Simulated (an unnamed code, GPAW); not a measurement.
Records of electronic-structure calculations.

## A Nb chain with an H atom bridging one bond: transmission at several levels

The cell holds 15 atoms: 14 Nb and 1 H. Its edges and angles: a = 9.000 Å, b = 9.000 Å, c = 33.100 Å, α = 90.0°, β = 90.0°, γ = 90.0°. Regions: left lead, 7 atoms (7 Nb); channel, 1 atom (1 H); right lead, 7 atoms (7 Nb). Vacuum lies along a and b. The structure is stacked along c, and the current runs across the ab planes.

* method: GPAW LCAO, PAW setups; Landauer transmission from Green's functions with principal layers (ASE), zero bias (and 1 further level or step)
* program: GPAW 26.7.0
* settings of one run: DZP basis, PBE, grid spacing 0.2 Å, smearing width 0.1 eV, energies (-3, 3, 0.075) eV, broadening 0.0001 eV, 1×1×3 SCF mesh, 10 k-points along the leads, period 11.75 Å, temperature 200 K, bias (0.1, 0.2, 0.5, 1, 1.5, 2) V
* cost: 7 runs, 15 min in all on 2 threads of Arm Neoverse V2, shared host (the runs of this entry)
* notes: The geometry was built from estimated bond lengths and not relaxed, so the numbers describe this model structure. The run had no spin polarisation, so a magnetic state, which chains and small molecules with open shells often have, wasn’t tested. The currents use the zero-bias T(E) throughout, which holds only while the bias is small against the distance to the nearest feature.
* conductance: 5.45 G₀
* transmission at the Fermi level, mean of the spins: 5.46
* thermopower: about 0 (under 1.5 μV/K)

In the dzp basis the junction conducts 5.45 G₀ at 200 K, with T = 5.46 a spin at the Fermi level; the sz basis reaches that conductance within 10 %. At the Fermi level the three most open eigenchannels pass 1.00, 0.99 and 0.97.

[Hosts, paths, dates, database ids (printed as entryN), source tags and the programs' standing remarks are cut or masked in the printed files.]
